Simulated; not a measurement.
**λ, α²F and ρ(T) of Al2Cu (I4/mcm)**

How good a conductor is Al2Cu (I4/mcm) when only phonons scatter, and how much computing does the answer need?

Program: an electronic-structure code. Level of theory: DFT PBE, scalar-relativistic, plane waves, PAW; PAW set soft_1. Results are calculated unless marked as measured.

This is a report of a sequence of runs, with most program output left out.

## (1) Starting point

Symmetry: I4/mcm, No. 140, tetragonal system. The conventional cell has a = 6.067 Å, b = 6.067 Å, c = 4.877 Å, α = 90.00°, β = 90.00°, γ = 90.00°. Al has 4 Cu at 2.59 Å and 1 Al at 2.71 Å nearest. Nearest to Cu lie 2 Cu at 2.44 Å and 8 Al at 2.59 Å. Farther neighbours are not listed.

## (2) Relaxation

Lattice constant and positions set the bands and the force constants, so the cell is relaxed first.

input.yaml reads:

```yaml
crystal:
  lattice:
    - [-3.0335, 3.0335, 2.4385]
    - [3.0335, -3.0335, 2.4385]
    - [3.0335, 3.0335, -2.4385]
  atoms:
    - { symbol: Al, position: [0.6581, 0.1581, 0.8162] }
    - { symbol: Al, position: [0.1581, 0.3419, 0.5] }
    - { symbol: Al, position: [0.3419, 0.8419, 0.1838] }
    - { symbol: Al, position: [0.8419, 0.6581, 0.5] }
    - { symbol: Cu, position: [0.25, 0.25, 0.0] }
    - { symbol: Cu, position: [0.75, 0.75, 0.0] }
kpoints:
  mp_grid: { grid: [6, 6, 6] }
hamiltonian:
  xc: pbe
  pseudopotentials: { kind: paw, paw: { folder: soft_1 } }
scf:
  occupations: { method: gaussian, width: 0.1 }
output:
  forces: true
  stress: true
  eigenvalues: true
relax:
  adjacent_minimum: "off"
  f_tol: 0.005
  max_steps: 80
  cell: { stress_tol: 0.05 }
```

Command:

```
> dft run input.yaml --threads 16 --pin off --max-ram 92160MiB --backend cuda --events-out ev --progress --plain --runs-dir out --max-vram 78GiB
```

The job ended after 4.6 s (1 × NVIDIA GB200 with 16 threads of Arm Neoverse V2, shared host; peak memory 1.1 GiB; 6.8 s of CPU time).

The steps of the relaxation:

| step | energy less that of the first step (eV) | largest force component (eV/Å) | pressure (GPa) | volume (Å³) |
| --- | --- | --- | --- | --- |
| 1 | 0.0000 | 0.0148 | -0.37 | 89.76 |
| 2 | -0.0077 | 0.0257 | -0.02 | 89.43 |
| 3 | -0.0084 | 0.0055 | 0.01 | 89.42 |
| 4 | -0.0084 | 0.0002 | 0.00 | 89.43 |
| 5* | -0.0084 | 0.0002 | 0.00 | 89.43 |

Relaxation steps marked * repeat the geometry before them on a plane-wave basis chosen anew for their cell, so energy and pressure can jump there.

The run keeps the 16 symmetry operations that it works with, so distortions that break them were not tested.

| conventional cell, symmetrised | before | after | change |
| --- | --- | --- | --- |
| a (Å) | 6.067 | 6.027 | -0.7 % |
| b (Å) | 6.067 | 6.027 | -0.7 % |
| c (Å) | 4.877 | 4.925 | +1.0 % |
| volume (Å³/atom) | 14.96 | 14.91 | -0.4 % |

The relaxed structure:

```xyz
6
Lattice="-3.0133 3.0133 2.4624 3.0133 -3.0133 2.4624 3.0133 3.0133 -2.4624" Properties=species:S:1:pos:R:3 pbc="T T T"
Al    0.9586    3.9719    0.0000
Al    2.0547    0.9586    0.0000
Al    2.0547   -0.9586    2.4624
Al    0.9586    2.0547    2.4624
Cu    0.0000    0.0000    1.2312
Cu    0.0000    0.0000    3.6936
```

Numbers from this step:

```yaml
pressure: -8.48e-4 GPa
volume_per_atom: 14.91 Å³/atom
metallic_on_mesh: yes
gap_on_the_k_mesh: 0 eV
```

The largest force is now 2.1e-4 eV/Å and the largest stress component 0.0053 GPa.

## (3) Relaxing tightly for phonons

Residual forces and stress shift phonon frequencies, so the cell is relaxed again, with tight thresholds and the mesh and smearing of this input.

input.yaml reads:

```yaml
crystal:
  lattice:
    - [-3.0133091057, 3.0133091057, 2.4623799347]
    - [3.0133091057, -3.0133091057, 2.4623799347]
    - [3.0133091057, 3.0133091057, -2.4623799347]
  atoms:
    - { symbol: Al, position: [0.6590556641, 0.1590556641, 0.8181113281] }
    - { symbol: Al, position: [0.1590556641, 0.3409443359, 0.5] }
    - { symbol: Al, position: [0.3409443359, 0.8409443359, 0.1818886719] }
    - { symbol: Al, position: [0.8409443359, 0.6590556641, 0.5] }
    - { symbol: Cu, position: [0.25, 0.25, 0.0] }
    - { symbol: Cu, position: [0.75, 0.75, 0.0] }
kpoints:
  mp_grid: { grid: [8, 8, 8] }
hamiltonian:
  xc: pbe
  pseudopotentials: { kind: paw, paw: { folder: soft_1 } }
scf:
  occupations: { method: methfessel_paxton, width: 0.2 }
output:
  forces: true
  stress: true
  eigenvalues: true
relax:
  adjacent_minimum: "off"
  f_tol: 0.001
  max_steps: 60
  cell: { stress_tol: 0.01 }
```

Run time: 5.7 s. Hardware: 1 × NVIDIA GB200 with 16 threads; peak memory 1.1 GiB; 13 s of CPU time.

Relaxation path:

| step | energy less that of the first step (eV) | largest force component (eV/Å) | pressure (GPa) | volume (Å³) |
| --- | --- | --- | --- | --- |
| 1 | 0.0000 | 0.0035 | 0.09 | 89.43 |
| 2 | -0.0147 | 0.0379 | -0.13 | 89.56 |
| 3 | -0.0104 | 0.0101 | 0.42 | 89.09 |
| 4 | -0.0202 | 0.0083 | -0.05 | 89.46 |
| 5 | -0.0204 | 0.0001 | 0.01 | 89.41 |
| 6 | -0.0204 | 0.0000 | 0.00 | 89.41 |
| 7 | -0.0205 | 0.0000 | 0.00 | 89.41 |

The log counts 1 steps on a newly chosen plane-wave basis, not all of them marked here; energy and pressure can jump at such steps. Relaxation step 3 was tried and not accepted.

| conventional cell, symmetrised | before | after | change |
| --- | --- | --- | --- |
| a (Å) | 6.027 | 6.083 | +0.9 % |
| b (Å) | 6.027 | 6.083 | +0.9 % |
| c (Å) | 4.925 | 4.833 | -1.9 % |
| volume (Å³/atom) | 14.91 | 14.90 | -0.0 % |

The atoms that moved most (Å, as changes of fractional coordinates times the final cell):

| atom | dx | dy | dz | length |
| --- | --- | --- | --- | --- |
| Al1 | -0.009 | -0.009 | 0.000 | 0.013 |
| Al3 | 0.009 | 0.009 | 0.000 | 0.013 |
| Al2 | 0.009 | -0.009 | 0.000 | 0.013 |
| Al4 | -0.009 | 0.009 | 0.000 | 0.013 |

The relaxed structure:

```cif
data_structure
_symmetry_space_group_name_H-M 'P 1'
_symmetry_Int_Tables_number 1
_cell_length_a 4.9335
_cell_length_b 4.9335
_cell_length_c 4.9335
_cell_angle_alpha 103.880
_cell_angle_beta 103.880
_cell_angle_gamma 121.347
_cell_volume 89.41
loop_
_atom_site_label
_atom_site_type_symbol
_atom_site_fract_x
_atom_site_fract_y
_atom_site_fract_z
_atom_site_occupancy
Al1 Al 0.65757 0.15757 0.81514 1
Al2 Al 0.15757 0.34243 0.50000 1
Al3 Al 0.34243 0.84243 0.18486 1
Al4 Al 0.84243 0.65757 0.50000 1
Cu5 Cu 0.25000 0.25000 0.00000 1
Cu6 Cu 0.75000 0.75000 0.00000 1
```

This step gave:

```yaml
pressure: 0.002817 GPa
volume_per_atom: 14.90 Å³/atom
```

The largest force is now 1.0e-5 eV/Å and the largest stress component 0.0053 GPa, small enough for phonons.

## (4) Coupling and resistivity: q 2×2×2, k 6×6×6, scattering 8×8×8

Phonons, couplings and the Boltzmann equation in one run.

input.yaml reads:

```yaml
crystal:
  lattice:
    - [-3.0414481649, 3.0414481649, 2.4163565168]
    - [3.0414481649, -3.0414481649, 2.4163565168]
    - [3.0414481649, 3.0414481649, -2.4163565168]
  atoms:
    - { symbol: Al, position: [0.6575723575, 0.1575723575, 0.8151447151] }
    - { symbol: Al, position: [0.1575723575, 0.3424276425, 0.5] }
    - { symbol: Al, position: [0.3424276425, 0.8424276425, 0.1848552849] }
    - { symbol: Al, position: [0.8424276425, 0.6575723575, 0.5] }
    - { symbol: Cu, position: [0.25, 0.25, 0.0] }
    - { symbol: Cu, position: [0.75, 0.75, 0.0] }
kpoints:
  mp_grid: { grid: [6, 6, 6] }
hamiltonian:
  xc: pbe
  pseudopotentials: { kind: paw, paw: { folder: soft_1 } }
scf:
  occupations: { method: methfessel_paxton, width: 0.2 }
output:
  eigenvalues: true
phonons:
  method: dfpt
  qmesh: [2, 2, 2]
  temperatures: { t_max: 1000, t_step: 50 }
  qpath:
    path:
      - [[0.0, 0.0, 0.0], [0.0, 0.0, 0.5], [-0.5, 0.5, 0.5], [0.0, 0.0, 0.0]]
      - [[0.0, 0.0, 0.5], [0.25, 0.25, 0.25], [0.0, 0.5, 0.0], [0.0, 0.0, 0.0]]
    npoints: 6
  electrical_resistivity:
    mesh: [8, 8, 8]
    temperatures: [20.0, 50.0, 80.0, 100.0, 150.0, 200.0, 273.0, 300.0, 400.0, 500.0, 600.0, 800.0]
  superconductivity: { mesh: [8, 8, 8] }
```

Run time: 54 s. Hardware: 1 × NVIDIA GB200 with 16 threads; peak memory 5.6 GiB; 5.9 min of CPU time.

This step gave:

```
zero point energy                                                              : 0.2196 eV/cell
share of imaginary modes in the plain interpolation between solved wavevectors : 0
highest frequency, solved or plainly interpolated                              : 317.3 cm⁻¹
Debye temperature (second moment)                                              : 386 K
resistivity at 300 K                                                           : 5.94 μΩ cm, mean of the axes
coupling constant λ                                                            : 0.4106
density of states at the Fermi level                                           : 1.016 states/eV a spin and cell
log mean phonon energy ħω_log                                                  : 20.7 meV
transport coupling constant λ_tr                                               : 0.3758, 0.3758, 0.4035 (xx, yy, zz)
Drude plasma energy                                                            : 8.18, 8.18, 9.246 eV (xx, yy, zz)
resistivity times mean free path                                               : 8.84, 8.84, 6.316 × 10⁻¹⁶ Ω m² (xx, yy, zz)
second-moment phonon energy ħω₂                                                : 24.73 meV
```

The Eliashberg function α²F has structure finer than the step of the table below, so its rows give means over 1 meV, whole bins alone (the curve runs from 0.153 to 39.1 meV). Peaks (meV: height): α²F 12.7: 0.129, 16.7: 0.164, 22.8: 0.175, 30.2: 0.356, 31.4: 0.506, 34.8: 0.572; α²F tr 12.7: 0.141, 16.1: 0.212, 22.5: 0.162, 28.4: 0.227, 30.2: 0.297, 31.4: 0.459, 34.8: 0.432.

Eliashberg function α²F against phonon energy; means over each step:

| phonon energy (meV) | α²F | α²F tr |
| --- | --- | --- |
| 1 | 2.7e-5 | 6.0e-6 |
| 2 | 2.7e-4 | 2.0e-4 |
| 3 | 0.00141 | 8.7e-4 |
| 4 | 0.00425 | 0.00287 |
| 5 | 0.00831 | 0.00644 |
| 6 | 0.0120 | 0.0108 |
| 7 | 0.0172 | 0.0172 |
| 8 | 0.0245 | 0.0245 |
| 9 | 0.0330 | 0.0334 |
| 10 | 0.0455 | 0.0462 |
| 11 | 0.0577 | 0.0589 |
| 12 | 0.0844 | 0.0905 |
| 13 | 0.110 | 0.120 |
| 14 | 0.0788 | 0.0815 |
| 15 | 0.142 | 0.154 |
| 16 | 0.142 | 0.178 |
| 17 | 0.125 | 0.139 |
| 18 | 0.0928 | 0.0922 |
| 19 | 0.104 | 0.0996 |
| 20 | 0.0903 | 0.0944 |
| 21 | 0.0683 | 0.0705 |
| 22 | 0.150 | 0.144 |
| 23 | 0.152 | 0.133 |
| 24 | 0.0913 | 0.0836 |
| 25 | 0.101 | 0.0976 |
| 26 | 0.109 | 0.108 |
| 27 | 0.160 | 0.155 |
| 28 | 0.211 | 0.194 |
| 29 | 0.201 | 0.180 |
| 30 | 0.274 | 0.229 |
| 31 | 0.316 | 0.273 |
| 32 | 0.333 | 0.284 |
| 33 | 0.253 | 0.192 |
| 34 | 0.456 | 0.345 |
| 35 | 0.466 | 0.348 |
| 36 | 0.149 | 0.113 |
| 37 | 0.0335 | 0.0273 |
| 38 | 0.0221 | 0.0202 |

Resistivity, by row:

| T (K) | ρ_xx (μΩ cm) | ρ_yy | ρ_zz | ρ by Ziman's lowest order, mean | ρ by relaxation times, mean | within 2 % of the coarser mesh |
| --- | --- | --- | --- | --- | --- | --- |
| 20 | 0.006787 | 0.006787 | 0.005638 | 0.01393 | 0.007789 | no |
| 50 | 0.2125 | 0.2125 | 0.1812 | 0.2732 | 0.2003 | no |
| 80 | 0.7573 | 0.7573 | 0.6437 | 0.8354 | 0.7069 | no |
| 100 | 1.233 | 1.233 | 1.049 | 1.296 | 1.166 | no |
| 150 | 2.531 | 2.531 | 2.152 | 2.518 | 2.456 | no |
| 200 | 3.816 | 3.816 | 3.241 | 3.726 | 3.747 | no |
| 273 | 5.609 | 5.609 | 4.766 | 5.428 | 5.548 | no |
| 300 | 6.252 | 6.252 | 5.316 | 6.044 | 6.195 | no |
| 400 | 8.581 | 8.581 | 7.318 | 8.285 | 8.535 | no |
| 500 | 10.86 | 10.86 | 9.295 | 10.49 | 10.83 | no |
| 600 | 13.12 | 13.12 | 11.27 | 12.69 | 13.1 | no |
| 800 | 17.62 | 17.62 | 15.22 | 17.09 | 17.64 | no |

By its own test the run is not converged in the mesh. λ = 0.411 and 5.94 μΩ cm at 300 K. The run's own test puts 23 % between its two finest meshes on the component of the resistivity at 300 K that moves most, so it is not converged. By the run's own test λ moves by 35 % between its two finest scattering meshes.

## (5) Electron–phonon run: q 3×3×3, k 9×9×9, scattering 12×12×12

The next rung changes the q mesh, which sets the reach of the force constants and couplings; the k mesh of the density and its response; the scattering mesh, which samples the Fermi surface.

Edit input.yaml of step 4 so:

```diff
@@ -13,3 +13,3 @@
 kpoints:
-  mp_grid: { grid: [6, 6, 6] }
+  mp_grid: { grid: [9, 9, 9] }
 hamiltonian:
@@ -23,3 +23,3 @@
   method: dfpt
-  qmesh: [2, 2, 2]
+  qmesh: [3, 3, 3]
   temperatures: { t_max: 1000, t_step: 50 }
@@ -31,4 +31,4 @@
   electrical_resistivity:
-    mesh: [8, 8, 8]
+    mesh: [12, 12, 12]
     temperatures: [20.0, 50.0, 80.0, 100.0, 150.0, 200.0, 273.0, 300.0, 400.0, 500.0, 600.0, 800.0]
-  superconductivity: { mesh: [8, 8, 8] }
+  superconductivity: { mesh: [12, 12, 12] }
```

It took 2.9 min on 1 × NVIDIA GB200 with 16 threads; peak memory 13 GiB.

Numbers from this step:

```
zero point energy                                 : 0.2194 eV/cell
highest frequency, solved or plainly interpolated : 317.1 cm⁻¹
resistivity at 300 K                              : 5.819 μΩ cm, mean of the axes
coupling constant λ                               : 0.3981
density of states at the Fermi level              : 0.9816 states/eV a spin and cell
log mean phonon energy ħω_log                     : 20.37 meV
transport coupling constant λ_tr                  : 0.3595, 0.3595, 0.395 (xx, yy, zz)
Drude plasma energy                               : 8.064, 8.064, 9.171 eV (xx, yy, zz)
resistivity times mean free path                  : 9.136, 9.136, 6.389 × 10⁻¹⁶ Ω m² (xx, yy, zz)
second-moment phonon energy ħω₂                   : 24.70 meV
```

Resistivity, by row:

| T (K) | ρ_xx (μΩ cm) | ρ_yy | ρ_zz | ρ by Ziman's lowest order, mean | ρ by relaxation times, mean | within 2 % of the coarser mesh |
| --- | --- | --- | --- | --- | --- | --- |
| 20 | 0.007511 | 0.007511 | 0.006441 | 0.01574 | 0.008935 | no |
| 50 | 0.2105 | 0.2105 | 0.1861 | 0.2764 | 0.1992 | no |
| 80 | 0.7379 | 0.7379 | 0.6453 | 0.8273 | 0.688 | no |
| 100 | 1.199 | 1.199 | 1.044 | 1.277 | 1.131 | no |
| 150 | 2.462 | 2.462 | 2.127 | 2.473 | 2.383 | no |
| 200 | 3.718 | 3.718 | 3.197 | 3.659 | 3.64 | no |
| 273 | 5.477 | 5.477 | 4.697 | 5.336 | 5.4 | no |
| 300 | 6.11 | 6.11 | 5.238 | 5.945 | 6.033 | no |
| 400 | 8.405 | 8.405 | 7.206 | 8.16 | 8.326 | no |
| 500 | 10.65 | 10.65 | 9.14 | 10.34 | 10.57 | no |
| 600 | 12.87 | 12.87 | 11.06 | 12.5 | 12.79 | no |
| 800 | 17.26 | 17.26 | 14.88 | 16.79 | 17.18 | no |

By its own test the run is not converged in the mesh. λ = 0.398 and 5.82 μΩ cm at 300 K, against 0.411 and 5.94 in the run with q 2×2×2, k 6×6×6, scattering 8×8×8 (-3.0 % and -2.0 %). The run's own test puts 26 % between its two finest meshes on the component of the resistivity at 300 K that moves most, more than that change. By the run's own test λ moves by 16 % between its two finest scattering meshes.

(Part 1 of 2 ends here.)

[Logs are printed without paths, hosts, clocks, repeated set-up lines and the standing remarks that a program may print on its own settings, such as how far it seeks lower states.]

[Hosts, paths, dates, database ids (printed as entryN), source tags and the programs' standing remarks are cut or masked in the printed files.]
